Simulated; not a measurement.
## Os(0001) / 5.5 Å vacuum / Pt(111) under bias

The cell holds 23 atoms: 12 Os and 11 Pt. Its edges and angles: a = 2.734 Å, b = 2.734 Å, c = 66.552 Å, α = 90.0°, β = 90.0°, γ = 120.0°. It derives from Os and Pt. Regions: left lead, 12 atoms (12 Os); right lead, 11 atoms (11 Pt). Vacuum lies along c.

- method: plane-wave DFT, PBEsol, PAW files; density and current solved under bias between two reservoirs (Landauer), atoms on ideal sites; PAW set soft_1 (and 1 further level or step)
- program: unnamed code
- settings of one run: cutoff 420 eV, 8×8×1 k-mesh, Fermi-Dirac occupations, smearing width 0.1 eV, left face Os(0001), right face Pt(111), gap 5.5 A, plane to plane, PAW set soft 1
- cost: 1 run, 17 min in all on 4 threads of Arm Neoverse V1, shared host (the runs of this entry)
- notes: The program’s warnings: xc potential rough in thin density. The program’s estimate of what unresolved edges and levels may hide is 0.32 times the current at worst; it passes a fifth at -1.6 V, so those currents, and ratios taken from them, are uncertain by as much. Spin-orbit coupling is left out, which matters for Os and Pt.
- conductance at 0 V: 1.6e13 S/m²
- current density at -1.6 V: -3.01e13 A/m²
- current density at -0.8 V: -1.42e13 A/m²
- current density at 0.8 V: 2.19e13 A/m²
- current density at 1.6 V: 3.77e13 A/m²
- voltage drop at 1.6 V: 1.57 V

The junction passes 3.8e13 A/m² at 1.6 V and has a conductance of 1.6e13 S/m² at 0 V. With 0.013 G0 per surface cell the junction is in the tunnelling regime.

[Hosts, paths, dates, database ids (printed as entryN), source tags and the programs' standing remarks are cut or masked in the printed files.]
